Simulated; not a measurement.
# Honeycomb GaAs monolayer in a perpendicular field

What dipole does a perpendicular field induce in the honeycomb GaAs monolayer, and does the gap follow? A positive field points along +c.

Method: plane-wave DFT, PBE-D3(BJ), built-in PAW.

This is a report of a sequence of runs, with most program output left out.

**1. The structure**

The cell holds 2 atoms: 1 As and 1 Ga. Its edges and angles: a = 4.050 Å, b = 4.050 Å, c = 32.180 Å, α = 90.0°, β = 90.0°, γ = 120.0°. Vacuum lies along c.

**2. Relaxing the slab**

The starting cell is a guess, so the in-plane lattice and the atoms are relaxed first, with the slab cut off from its images along the normal.

Input file input.yaml:

```yaml
crystal:
  lattice:
    - [4.05, 0.0, 0.0]
    - [-2.025, 3.5074028853, 0.0]
    - [0.0, 0.0, 32.1799999985]
  atoms:
    - { symbol: As, position: [0.6666666667, 0.3333333333, 0.4909881914] }
    - { symbol: Ga, position: [0.3333333333, 0.6666666667, 0.5090118086] }
  periodic: [true, true, false]
kpoints:
  mp_grid: { grid: [12, 12, 1] }
hamiltonian:
  xc: pbe
  dispersion: d3bj
scf:
  occupations: { method: fermi_dirac, width: 0.05 }
  convergence: { dr2_threshold: 1.0e-09 }
relax:
  f_tol: 0.004
  max_steps: 90
  cell: {}
output:
  write_potential: true
  write_density: true
  volumetric_format: npy
```

Started as:

```
dft run input.yaml --threads 2 --pin off --max-ram 3072MiB --backend cpu --events-out ev --progress --plain --runs-dir out
```

The job ended after 27 s (2 threads of Arm Neoverse V2, shared host; peak memory 0.63 GiB).

Relaxation path:

```
step  energy less that of the first step (eV)  largest force component (eV/Å)  volume (Å³)
   1                                   0.0000                          0.0181       457.12
   2                                  -0.0020                          0.0180       453.95
   3                                  -0.0026                          0.0111       451.18
   4                                  -0.0026                          0.0020       451.21
  5*                                  -0.0025                          0.0020       451.21
```

Relaxation steps marked * repeat the geometry before them on a plane-wave basis chosen anew for their cell, so energy and pressure can jump there.

The run keeps the 6 symmetry operations that it works with, so distortions that break them were not tested.

```
cell as run  before  after  change
      a (Å)   4.050  4.024  -0.6 %
      b (Å)   4.050  4.024  -0.6 %
```

Final coordinates:

```xyz
2
Lattice="4.0237 0.0000 0.0000 -2.0119 3.4847 0.0000 0.0000 0.0000 32.1800" Properties=species:S:1:pos:R:3
As    2.0119    1.1616   15.7962
Ga    0.0000    2.3231   16.3838
```

The lattice constant a goes from 4.050 to 4.024 Å.

**3. Atoms held, field 0**

A sawtooth potential applies the field, turning back in the middle of the vacuum. With the dipole correction the typed value is the field outside the slab. The induced dipole is small, so the SCF threshold is tight.

The cell differs from the one that the last finished run ended in (c 32.180 → 18.588 Å).

Input file input.yaml:

```yaml
crystal:
  lattice:
    - [4.0237486032, 0.0, 0.0]
    - [-2.0118743016, 3.4846685088, 0.0]
    - [0.0, 0.0, 18.5876337935]
  atoms:
    - { symbol: As, position: [0.6666666667, 0.3333333333, 0.4841928833] }
    - { symbol: Ga, position: [0.3333333333, 0.6666666667, 0.5158071167] }
kpoints:
  mp_grid: { grid: [12, 12, 1] }
  band_path:
    path: [[0, 0, 0], [0.5, 0, 0], [0.33333333, 0.33333333, 0], [0, 0, 0]]
    npoints: 16
hamiltonian:
  xc: pbe
  dispersion: d3bj
scf:
  occupations: { method: fermi_dirac, width: 0.02585 }
  convergence: { dr2_threshold: 1.0e-10 }
efield:
  axis: 3
  dipole_correction: true
  ramp_position: 0.97
  ramp_width: 0.06
  amplitude: 0
output:
  dos: { projected: true, e_range: [-6, 5] }
  write_potential: true
  write_density: true
  volumetric_format: npy
  elf: true
```

Elapsed: 7.4 s, on 2 threads; peak memory 0.46 GiB; 15 s of CPU time.

Numbers from this step:

| Property | Result |
| --- | --- |
| gap on the k-mesh | 1.232 eV |
| dipole along the normal | 0.06024 e·Å |
| gap along the path | 1.232 eV |
| smallest direct gap along the path | 1.317 eV |
| step between the vacuum levels | -0.7774 eV |
| ionisation energy, upper face | 4.795 eV |
| electron affinity, upper face | 3.563 eV |
| ionisation energy, lower face | 5.572 eV |
| gap, the smaller of path and mesh | 1.232 eV |

Running mean over a fixed 2.5 Å (it still follows the layers) of the planar mean; the ramp of the sawtooth is left out. Table of electron's electrostatic potential energy less the Fermi level by z:

```
z (Å)  electron's electrostatic potential energy less the Fermi level (eV)
 2.83                                                                 4.95
 3.27                                                                 4.95
 3.72                                                                 4.95
 4.16                                                                 4.95
 4.61                                                                 4.95
 5.06                                                                 4.94
 5.50                                                                 4.94
 5.95                                                                 4.91
 6.39                                                                 4.81
 6.84                                                                 4.47
 7.29                                                                 3.51
 7.73                                                                 2.06
 8.18                                                                0.139
 8.62                                                                -1.81
 9.07                                                                -2.91
 9.52                                                                -2.96
 9.96                                                                -2.07
10.41                                                               -0.640
10.86                                                                 1.26
11.30                                                                 2.91
11.75                                                                 3.76
12.19                                                                 4.04
12.64                                                                 4.13
13.09                                                                 4.16
13.53                                                                 4.17
13.98                                                                 4.17
14.42                                                                 4.17
14.87                                                                 4.17
15.32                                                                 4.17
15.76                                                                 4.17
```

The density of states has structure finer than the step of the table below, so its rows give means over 0.25 eV, whole bins alone (the curve runs from -6 to 2.6 eV). Peaks (eV: height): -2.110: 6.65, -1.700: 2.55, -1.120: 2.68, 1.280: 2.79, 1.970: 2.17.

The density of states by energy, zero at the Fermi level of the run, which the smearing sets inside the gap; means over each step:

```
energy (eV)  density of states (states/eV a cell)
      -5.75                                 0.617
      -5.50                                 0.484
      -5.25                                 0.441
      -5.00                                 0.386
      -4.75                                 0.334
      -4.50                                 0.314
      -4.25                                 0.295
      -4.00                                 0.280
      -3.75                                 0.435
      -3.50                                 0.853
      -3.25                                 0.991
      -3.00                                 0.659
      -2.75                                 0.704
      -2.50                                 0.865
      -2.25                                  1.56
      -2.00                                  2.56
      -1.75                                  1.75
      -1.50                                  1.93
      -1.25                                  1.98
      -1.00                                  1.84
      -0.75                                 0.977
      -0.50                               0.00212
      -0.25                                     0
       0.00                                     0
       0.25                                     0
       0.50                                2.2e-4
       0.75                                0.0240
       1.00                                0.0656
       1.25                                  1.52
       1.50                                  1.73
       1.75                                  1.35
       2.00                                  1.83
       2.25                                  1.54
```

Projected DOS per atom over height of the atomic layer and energy from the Fermi level. Layers: As Ga from below.

Ten even steps from '_' (0.00 states/eV) to '@' (1.50 states/eV), each cell a mean:
```
..--
++++
--++
--##
____
____
____
____
--__
@@--
@@==
##--
##==
--..
--::
--::
....
..__
....
....
....
::::
```
Columns: height of the atomic layer (Å) from 9 to 9.59; rows upwards: energy from the Fermi level (eV) from -5.96 to 2.59.

Electronic bands along the path, in eV, zero at the Fermi level of the run, which the smearing sets inside the gap:

```
  point  band 12  band 13  band 14  band 15  band 16  band 17  band 18
      Γ    -3.12    -0.71    -0.71     0.61     2.77     4.35     4.45
halfway    -4.50    -2.05    -1.54     1.96     2.90     4.63     5.13
      M    -6.52    -2.13    -1.14     1.15     2.10     5.73     6.53
halfway    -6.50    -3.12    -0.88     1.28     3.57     5.47     6.38
      K    -6.55    -3.77    -0.63     1.20     4.82     5.98     6.57
halfway    -4.87    -2.18    -1.86     2.35     3.71     4.19     5.13
      Γ    -3.12    -0.71    -0.71     0.61     2.77     4.35     4.45
```

Valence density in the ca plane at fractional y = 0.333, with atoms of As within 0.2 Å of it. It is the smooth field of the valence electrons, not physical close to the nuclei.

Values in e/Å³, 5 rows by 16 columns, each cell a mean:
```
 0  0  0  0  0  0  0  1  1  0  0  0  0  0  0  0
 0  0  0  0  0  0  0 11  4  0  0  0  0  0  0  0
 0  0  0  0  0  0  0  2  1  0  0  0  0  0  0  0
 0  0  0  0  0  0  0  0  0  0  0  0  0  0  0  0
 0  0  0  0  0  0  0  0  0  0  0  0  0  0  0  0
```
Columns run along c (18.6 Å), rows up along a (4.0 Å). Atoms in or near the plane, at fractional coordinates: As at (0.48, 0.67).

Electrostatic potential energy in the ca plane at fractional y = 0.333, with atoms of As within 0.2 Å of it. With pseudopotentials it is smooth inside the atoms' cores, unlike the true potential.

Ten even steps from '0' (-11 eV) to '9' (2 eV), each cell a mean:
```
99999999999999999996312589999999999999999999
99999999999999999972020179999999999999999999
99999999999999999960596059999999999999999999
99999999999999999971384069999999999999999999
99999999999999999984000379999999999999999999
99999999999999999998544688999999999999999999
99999999999999999998765578999999999999999999
99999999999999999998765568899999999999999999
99999999999999999998765678999999999999999999
```
Columns run along c (18.6 Å; values clipped at the 3rd and 97th percentile), rows up along a (4.0 Å). Atoms in or near the plane, at fractional coordinates: As at (0.48, 0.67).

ELF in the ca plane at fractional y = 0.333, with atoms of As within 0.2 Å of it. It is the smooth field of the valence electrons, not physical close to the nuclei.

Ten even steps from '0' (0.00) to '9' (0.84), each cell a mean:
```
00000000000000012578877765310000000000000000
00000000000000025899756775320000000000000000
00000000000000136999523676421000000000000000
00000000000000136899634676421000000000000000
00000000000000014789877775310000000000000000
00000000000000001356777764210000000000000000
00000000000000000012344443200000000000000000
00000000000000000001233343200000000000000000
00000000000000000124555553210000000000000000
```
Columns run along c (18.6 Å), rows up along a (4.0 Å). Atoms in or near the plane, at fractional coordinates: As at (0.48, 0.67).

The gap is 1.23 eV, with the valence edge 4.79 eV and the conduction edge 3.56 eV under the upper vacuum level.

**4. Atoms held, field 0.1 V/Å**

Changes to input.yaml since step 3:

```diff
@@ -24,5 +24,4 @@
   ramp_width: 0.06
-  amplitude: 0
+  amplitude: 0.1
 output:
-  dos: { projected: true, e_range: [-6, 5] }
   write_potential: true
@@ -30,2 +29 @@
   volumetric_format: npy
-  elf: true
```

Wall time 7.4 s (2 threads); peak memory 0.44 GiB.

The dipole is 0.0853 e·Å, 0.0251 e·Å from its value without field, and the gap 1.229 eV.

**5. Single point, field -0.1 V/Å**

Changes to input.yaml since step 4:

```diff
@@ -24,3 +24,3 @@
   ramp_width: 0.06
-  amplitude: 0.1
+  amplitude: -0.1
 output:
```

The job ended after 7.5 s (2 threads; peak memory 0.44 GiB; 15 s of CPU time).

The dipole is 0.0351 e·Å, -0.0251 e·Å from its value without field, and the gap 1.236 eV.

**6. Response, atoms held**

This step: plane-wave DFT, PBE-D3(BJ), built-in PAW; response to a field along the normal, atoms held.

The dipoles give the slope, and the difference of two potentials shows where the field is screened.

Numbers from this step:

* equivalent conductor thickness p/(ε₀AE): 3.242 Å
* distance between the outer atoms: 0.5876 Å

The dipole of the cell by applied field:

```
applied field (V/Å)  dipole of the cell (e·Å)
            -0.1000                    0.0351
             0.0000                    0.0602
             0.1000                    0.0853
```

Local field over the applied field, running mean. From the potentials at -0.1 and 0.1 V/Å; running mean over 2.5 Å. Table of local field over applied field by z:

```
z (Å)  local field over applied field
  4.5                           0.998
  5.0                           0.994
  5.5                           0.982
  6.0                           0.951
  6.5                           0.880
  7.0                           0.749
  7.5                           0.574
  8.0                           0.397
  8.5                           0.235
  9.0                           0.115
  9.5                           0.102
 10.0                           0.199
 10.5                           0.350
 11.0                           0.527
 11.5                           0.712
 12.0                           0.856
 12.5                           0.937
 13.0                           0.975
 13.5                           0.991
 14.0                           0.997
 14.5                           0.999
```

Electrons, planar mean, per unit field. Induced electron density against z:

```
z (Å)  induced electron density (e/Å³ per V/Å)
 4.01                                   2.6e-6
 4.31                                   5.4e-6
 4.61                                   1.1e-5
 4.91                                   2.2e-5
 5.20                                   4.3e-5
 5.50                                   8.4e-5
 5.80                                   1.6e-4
 5.95                                   2.1e-4
 6.25                                   3.9e-4
 6.54                                   6.8e-4
 6.84                                  0.00115
 7.14                                  0.00186
 7.44                                  0.00276
 7.73                                  0.00358
 8.03                                  0.00370
 8.33                                  0.00243
 8.62                                   6.0e-4
 8.92                                  -4.5e-5
 9.22                                   3.0e-5
 9.37                                   3.4e-4
 9.67                                   6.7e-4
 9.96                                  -8.6e-4
10.26                                 -0.00289
10.56                                 -0.00381
10.86                                 -0.00354
11.15                                 -0.00272
11.45                                 -0.00185
11.75                                 -0.00117
12.04                                  -7.1e-4
12.34                                  -4.2e-4
12.64                                  -2.4e-4
12.79                                  -1.8e-4
13.09                                  -1.0e-4
13.38                                  -5.4e-5
13.68                                  -2.9e-5
13.98                                  -1.5e-5
14.28                                  -7.7e-6
14.57                                  -3.9e-6
```

The smaller of the gaps on the path and on the k-mesh, counted as 0 under 0.03 eV. The gap by applied field:

```
applied field (V/Å)  gap (eV)
            -0.1000      1.24
             0.0000      1.23
             0.1000      1.23
```

By hand: between -0.1 and 0.1 V/Å the dipole changes by 0.05024 e·Å, a slope of 0.2512 e·Å²/V. A perfect conductor of thickness t has p = ε₀AEt, so t = 180.95 × 0.2512 / 14.021 = 3.24 Å (e/ε₀ = 180.95 V·Å, A in Å²).

The induced dipole is that of a conductor 3.24 Å thick.

**7. Outcome**

```
gap without field                          : 1.23 eV
ionisation energy, upper face              : 4.79 eV
electron affinity, upper face              : 3.56 eV
step between the vacuum levels             : -0.777 eV
equivalent conductor thickness, atoms held : 3.24 Å
```

The induced dipole equals that of a perfect conductor 3.24 Å thick, while the outer atoms lie 0.59 Å apart; an out-of-plane ε follows only once a thickness t is chosen, by 1 − 1/ε = 3.24 Å / t. The two faces differ: the vacuum level above lies 0.78 eV lower than the one below. The gap stays within 0.01 eV of 1.23 eV over the fields run, up to 0.1 V/Å in size. Semilocal functionals give gaps that are too small, and excitons are not included. Spin-orbit coupling is left out.

[Logs are printed without paths, hosts, clocks, repeated set-up lines and the standing remarks that a program may print on its own settings, such as how far it seeks lower states.]

[Hosts, paths, dates, database ids (printed as entryN), source tags and the programs' standing remarks are cut or masked in the printed files.]

[Maps of the electrostatic potential energy from the program leave out the sawtooth potential of an applied field or a dipole correction, so their vacuum need not be flat; planar profiles and work functions include it.]

[The density of states shown here was stored with 400 of the rows of the run's finer table, so its peaks can read low, often by over a quarter, or be missed, and its means over a window can be off by a tenth or more.]
